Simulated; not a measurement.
# Cs3N (model cell, started as anti-ReO3 type): phonon inputs changed, part 2 of 2

Wanted: the effect of changed and faulty phonon settings on Cs3N (model cell, started as anti-ReO3 type).

DFT PBE, scalar-relativistic, plane waves, PAW.

So far, lowest optical zone-centre mode (cm⁻¹): step 2 (zone-centre response) 22.2.

The structure was built from a prototype and need not be the compound's stable phase.

### 4. Test: a typed displacement of 0.03 Å

The change under test: a typed displacement of 0.03 Å. A short step drowns in force noise and a long one picks up anharmonic terms. Against the base run the input also has finite displacements, to which this key belongs, in place of linear response, in the unit cell.

Input file input.yaml:

```yaml
crystal:
  lattice:
    - [6.1776024162, 0.0, 0.0]
    - [0.0, 6.1776024162, 0.0]
    - [0.0, 0.0, 6.1776024162]
  atoms:
    - { symbol: "N", position: [0.0, 0.0, 0.0] }
    - { symbol: Cs, position: [0.5, 0.0, 0.0] }
    - { symbol: Cs, position: [0.0, 0.5, 0.0] }
    - { symbol: Cs, position: [0.0, 0.0, 0.5] }
kpoints:
  mp_grid: { grid: [6, 6, 6] }
hamiltonian:
  xc: pbe
scf:
  occupations: { method: methfessel_paxton, width: 0.15 }
output:
  eigenvalues: true
phonons:
  method: fd
  supercell: [1, 1, 1]
  amplitude: 0.03
```

Run with:

```
$ dft run input.yaml --threads 4 --pin off --max-ram 7168MiB --backend cpu --events-out ev --progress --plain --runs-dir out
```

Numbers of over 12 decimals in the logs are rounded to 6 here.

Log:

```text
[...]
Crystal: 4 atoms, lattice volume = 235.754 Å³
Basis set: ecut = 420 eV, 4625 PW (Γ), exchange–correlation on 90×90×90 points (8 copies of the dense FFT grid, shifted against one another)
Bands: 20, of which v1, the nominal top of the filled ones, is band 16 counted from 1 (15 counted from 0)
Symmetry: 48 space group operations
k-points: 20 of 216
[...]
SCF iter   1: F=—  HF=-17394.449729 eV  |F-HF|=—  |Δ(HF+E_count)|=         —  Δρ=3.85e-2  dr2=1.05e1  ethr=1.77e-3  ⟨swp⟩=7.8  Hψ=2192  notcnv=0
[...]
SCF iter  10: F=-17393.967649 eV  HF=-17393.967649 eV  |F-HF|=3.57e-10  |Δ(HF+E_count)|=  5.53e-10  S|Δr|=    0.00e0  Δρ=2.51e-7  dr2=7.87e-10  ethr=3.13e-12  ⟨swp⟩=4.0  Hψ=1610  notcnv=0
SCF 1 converged in 10 iterations: F = -17393.967649 eV  dr2 = 7.87e-10
[...]
Symmetry: 6 space group operations
k-points: 32 of 216 (time reversal used)
[...]
SCF iter   9: F=-17393.967500 eV  HF=-17393.967500 eV  |F-HF|=6.18e-11  |Δ(HF+E_count)|=  3.38e-10  S|Δr|=    0.00e0  Δρ=1.10e-7  dr2=6.50e-11  ethr=1.00e-12  ⟨swp⟩=4.5  Hψ=2397  notcnv=0
SCF 2 converged in 9 iterations: F = -17393.967500 eV  dr2 = 6.50e-11
Symmetry: 2 space group operations
k-points: 68 of 216 (time reversal used)
[...]
SCF iter  10: F=-17393.967355 eV  HF=-17393.967355 eV  |F-HF|=2.18e-11  |Δ(HF+E_count)|=  1.31e-10  S|Δr|=    0.00e0  Δρ=5.31e-8  dr2=7.41e-12  ethr=1.00e-12  ⟨swp⟩=4.4  Hψ=5020  notcnv=0
SCF 3 converged in 10 iterations: F = -17393.967355 eV  dr2 = 7.41e-12
[...]
SCF converged after 10 iterations
[...]
Free energy (F): -17393.967649 eV
[...]
Internal energy: -17393.964201 eV  (E = F + TS)
E sigma→0 (E₀):  -17393.966787 eV
Entropy (-TS):   -0.003448 eV (-0.862 meV/atom)
Fermi energy:    3.995810 eV
[...]
--- Band table (eV; the first three rows and the last of 20) ---
  k-point 0: bands = [... 12 lower, -5.3336, 2.7930, 4.1895, 4.1895, 4.1895, 5.0227, 5.0227, 5.9726]
  k-point 1: bands = [... 12 lower, -5.2649, 2.9439, 3.9398, 4.1570, 4.1570, 4.9594, 5.2104, 6.0452]
  k-point 2: bands = [... 12 lower, -5.1088, 3.2779, 3.5892, 4.1009, 4.1009, 4.6345, 5.7046, 6.1293]
  k-point 19: bands = [... 12 lower, -4.8109, 2.9116, 2.9116, 2.9116, 4.0040, 6.2508, 6.2508, 6.2508]
--- Phonons: 2 displaced members + reference (amplitude 0.03 Å, Σ member SCF iterations 19) ---
  symmetry images taken by strict's conditions (phonons.symmetry_images: auto; settled by no image being taken that strict refuses)
  ASR residual: 3.755e-4 → 0.000e0 eV/Å²; symmetrization residual: 1.610e-4 eV/Å²
  largest component of a force at the reference: 6.4e-30 eV/Å
  ASR residual per site (eV/Å²): 3.75e-4 1.40e-4 1.40e-4 1.40e-4
[...]
density of states and harmonic sums: on the 10×10×10 q-mesh, interpolated from the force constants of a 1×1×1 supercell (no non-analytic term)
  largest difference from the sums on the solved wave vectors: F 8.82e-1 eV, S 1.14e-3 and C_V 2.58e-4 eV/K
  zero-point energy: 0.033437 eV/cell   skipped modes (ω ≤ 0): 3   left out of the sums: 2.50e-4 of the cell's modes: C_V's classical limit lies that fraction below 3 k_B per atom; for a crystal, a wire or a layer, F and S can be off by more, and a phonons.interpolated_qmesh denser along its periods is the remedy for the sampling
```

Elapsed: 24 s, on 4 threads of Arm Neoverse N1, shared host; peak memory 0.66 GiB.

Numbers from this step:

```yaml
sum_rule_residual_before_enforcement: 3.75e-4 eV/Å²
highest_optical_mode_at_the_zone_centre_no_lo_to_term: 85.18 cm⁻¹
lowest_optical_zone_centre_mode: 22.24 cm⁻¹
```

Patterns of degenerate modes are one choice out of their space. The modes at Γ (shares of kinetic energy by element, %):

| mode | frequency (cm⁻¹) | symmetry | N % | Cs % |
| --- | --- | --- | --- | --- |
| 1 | 0.0 | acoustic | 3 | 97 |
| 2 | 0.0 | acoustic | 3 | 97 |
| 3 | 0.0 | acoustic | 3 | 97 |
| 4 | 22.2 | T2u | 0 | 100 |
| 5 | 22.2 | T2u | 0 | 100 |
| 6 | 22.2 | T2u | 0 | 100 |
| 7 | 51.9 | T1u | 13 | 87 |
| 8 | 51.9 | T1u | 13 | 87 |
| 9 | 51.9 | T1u | 13 | 87 |
| 10 | 85.2 | T1u | 84 | 16 |
| 11 | 85.2 | T1u | 84 | 16 |
| 12 | 85.2 | T1u | 84 | 16 |

With finite displacements and a typed displacement of 0.03 Å in place of linear response, the modes at Γ move by less than 0.1 cm⁻¹.

### 5. Test: a typed displacement of 0.0005 Å

The change under test: a typed displacement of 0.0005 Å. A short step drowns in force noise and a long one picks up anharmonic terms. Against the base run the input also has finite displacements, to which this key belongs, in place of linear response, in the unit cell.

Changes to input.yaml since step 4:

```diff
@@ -21,2 +21,2 @@
   supercell: [1, 1, 1]
-  amplitude: 0.03
+  amplitude: 0.0005
```

Log:

```text
[...]
Crystal: 4 atoms, lattice volume = 235.754 Å³
Basis set: ecut = 420 eV, 4625 PW (Γ), exchange–correlation on 90×90×90 points (8 copies of the dense FFT grid, shifted against one another)
Bands: 20, of which v1, the nominal top of the filled ones, is band 16 counted from 1 (15 counted from 0)
Symmetry: 48 space group operations
k-points: 20 of 216
[...]
SCF iter   1: F=—  HF=-17394.449729 eV  |F-HF|=—  |Δ(HF+E_count)|=         —  Δρ=3.85e-2  dr2=1.05e1  ethr=1.77e-3  ⟨swp⟩=7.8  Hψ=2192  notcnv=0
[...]
SCF iter  12: F=-17393.967649 eV  HF=-17393.967649 eV  |F-HF|=0.00e0  |Δ(HF+E_count)|=  7.28e-12  S|Δr|=    0.00e0  Δρ=6.39e-9  dr2=2.35e-13  ethr=1.00e-12  ⟨swp⟩=5.5  Hψ=1772  notcnv=0
SCF 1 converged in 12 iterations: F = -17393.967649 eV  dr2 = 2.35e-13
[...]
Symmetry: 6 space group operations
k-points: 32 of 216 (time reversal used)
[...]
SCF iter   8: F=-17393.967649 eV  HF=-17393.967649 eV  |F-HF|=3.64e-12  |Δ(HF+E_count)|=  1.09e-11  S|Δr|=    0.00e0  Δρ=4.48e-9  dr2=5.36e-14  ethr=1.00e-12  ⟨swp⟩=4.5  Hψ=2376  notcnv=0
SCF 2 converged in 8 iterations: F = -17393.967649 eV  dr2 = 5.36e-14
Symmetry: 2 space group operations
k-points: 68 of 216 (time reversal used)
[...]
SCF iter   9: F=-17393.967649 eV  HF=-17393.967649 eV  |F-HF|=0.00e0  |Δ(HF+E_count)|=  3.64e-12  S|Δr|=    0.00e0  Δρ=5.61e-9  dr2=4.74e-14  ethr=1.00e-12  ⟨swp⟩=4.2  Hψ=4429  notcnv=0
SCF 3 converged in 9 iterations: F = -17393.967649 eV  dr2 = 4.74e-14
SCF converged after 12 iterations
[...]
Free energy (F): -17393.967649 eV
[...]
Internal energy: -17393.964201 eV  (E = F + TS)
E sigma→0 (E₀):  -17393.966787 eV
Entropy (-TS):   -0.003448 eV (-0.862 meV/atom)
Fermi energy:    3.995805 eV
[...]
--- Band table (eV; the first three rows and the last of 20) ---
  k-point 0: bands = [... 12 lower, -5.3336, 2.7930, 4.1895, 4.1895, 4.1895, 5.0227, 5.0227, 5.9726]
  k-point 1: bands = [... 12 lower, -5.2649, 2.9439, 3.9398, 4.1570, 4.1570, 4.9594, 5.2104, 6.0452]
  k-point 2: bands = [... 12 lower, -5.1088, 3.2779, 3.5892, 4.1009, 4.1009, 4.6345, 5.7046, 6.1293]
  k-point 19: bands = [... 12 lower, -4.8109, 2.9116, 2.9116, 2.9116, 4.0040, 6.2508, 6.2508, 6.2508]
[...]
ASR residual: 8.688e-5 → 0.000e0 eV/Å²; symmetrization residual: 3.953e-5 eV/Å²
  largest component of a force at the reference: 5.7e-30 eV/Å
  ASR residual per site (eV/Å²): 6.43e-5 8.69e-5 8.69e-5 8.69e-5
[...]
```

Wall time 26 s (4 threads); peak memory 0.66 GiB.

Numbers from this step:

| Property | Result |
| --- | --- |
| sum-rule residual before enforcement | 8.69e-5 eV/Å² |
| highest optical mode at the zone centre (no LO-TO term) | 85.2 cm⁻¹ |
| lowest optical zone-centre mode | 22.26 cm⁻¹ |

Patterns of degenerate modes are one choice out of their space. The modes at Γ (shares of kinetic energy by element, %):

| mode | frequency (cm⁻¹) | symmetry | N % | Cs % |
| --- | --- | --- | --- | --- |
| 1 | 0.0 | acoustic | 3 | 97 |
| 2 | 0.0 | acoustic | 3 | 97 |
| 3 | 0.0 | acoustic | 3 | 97 |
| 4 | 22.3 | T2u | 0 | 100 |
| 5 | 22.3 | T2u | 0 | 100 |
| 6 | 22.3 | T2u | 0 | 100 |
| 7 | 51.9 | T1u | 13 | 87 |
| 8 | 51.9 | T1u | 13 | 87 |
| 9 | 51.9 | T1u | 13 | 87 |
| 10 | 85.2 | T1u | 84 | 16 |
| 11 | 85.2 | T1u | 84 | 16 |
| 12 | 85.2 | T1u | 84 | 16 |

With finite displacements and a typed displacement of 0.0005 Å in place of linear response, the modes at Γ move by less than 0.1 cm⁻¹.

### 6. Summary of results

```yaml
highest_optical_mode_at_the_zone_centre_no_lo_to_term_base: 85.2 cm⁻¹
lowest_optical_zone_centre_mode_base: 22.2 cm⁻¹
highest_optical_mode_at_the_zone_centre_no_lo_to_term_a_typed_displacement_of_0p03_a: 85.2 cm⁻¹
lowest_optical_zone_centre_mode_a_typed_displacement_of_0p03_a: 22.2 cm⁻¹
highest_optical_mode_at_the_zone_centre_no_lo_to_term_a_typed_displacement_of_0p0005_a: 85.2 cm⁻¹
lowest_optical_zone_centre_mode_a_typed_displacement_of_0p0005_a: 22.3 cm⁻¹
```

With a typed displacement of 0.3 Å the run was stopped at its time limit after 60 s, which says nothing on the setting. With finite displacements and a typed displacement of 0.03 Å in place of linear response, the modes at Γ move by less than 0.1 cm⁻¹. With finite displacements and a typed displacement of 0.0005 Å in place of linear response, the modes at Γ move by less than 0.1 cm⁻¹. With no gap, or one that is small against the smearing, the frequencies hang on the k mesh and the smearing, most of all near Kohn anomalies. Spin-orbit coupling is left out, which can matter for the heavy elements here. The starting cell was built on a prototype and not taken from a measurement, so the phase need not exist. These are harmonic frequencies at zero temperature: anharmonic shifts, linewidths and thermal expansion are left out.

[Logs are printed without paths, hosts, clocks, repeated set-up lines and the standing remarks that a program may print on its own settings, such as how far it seeks lower states.]

[Hosts, paths, dates, database ids (printed as entryN), source tags and the programs' standing remarks are cut or masked in the printed files.]
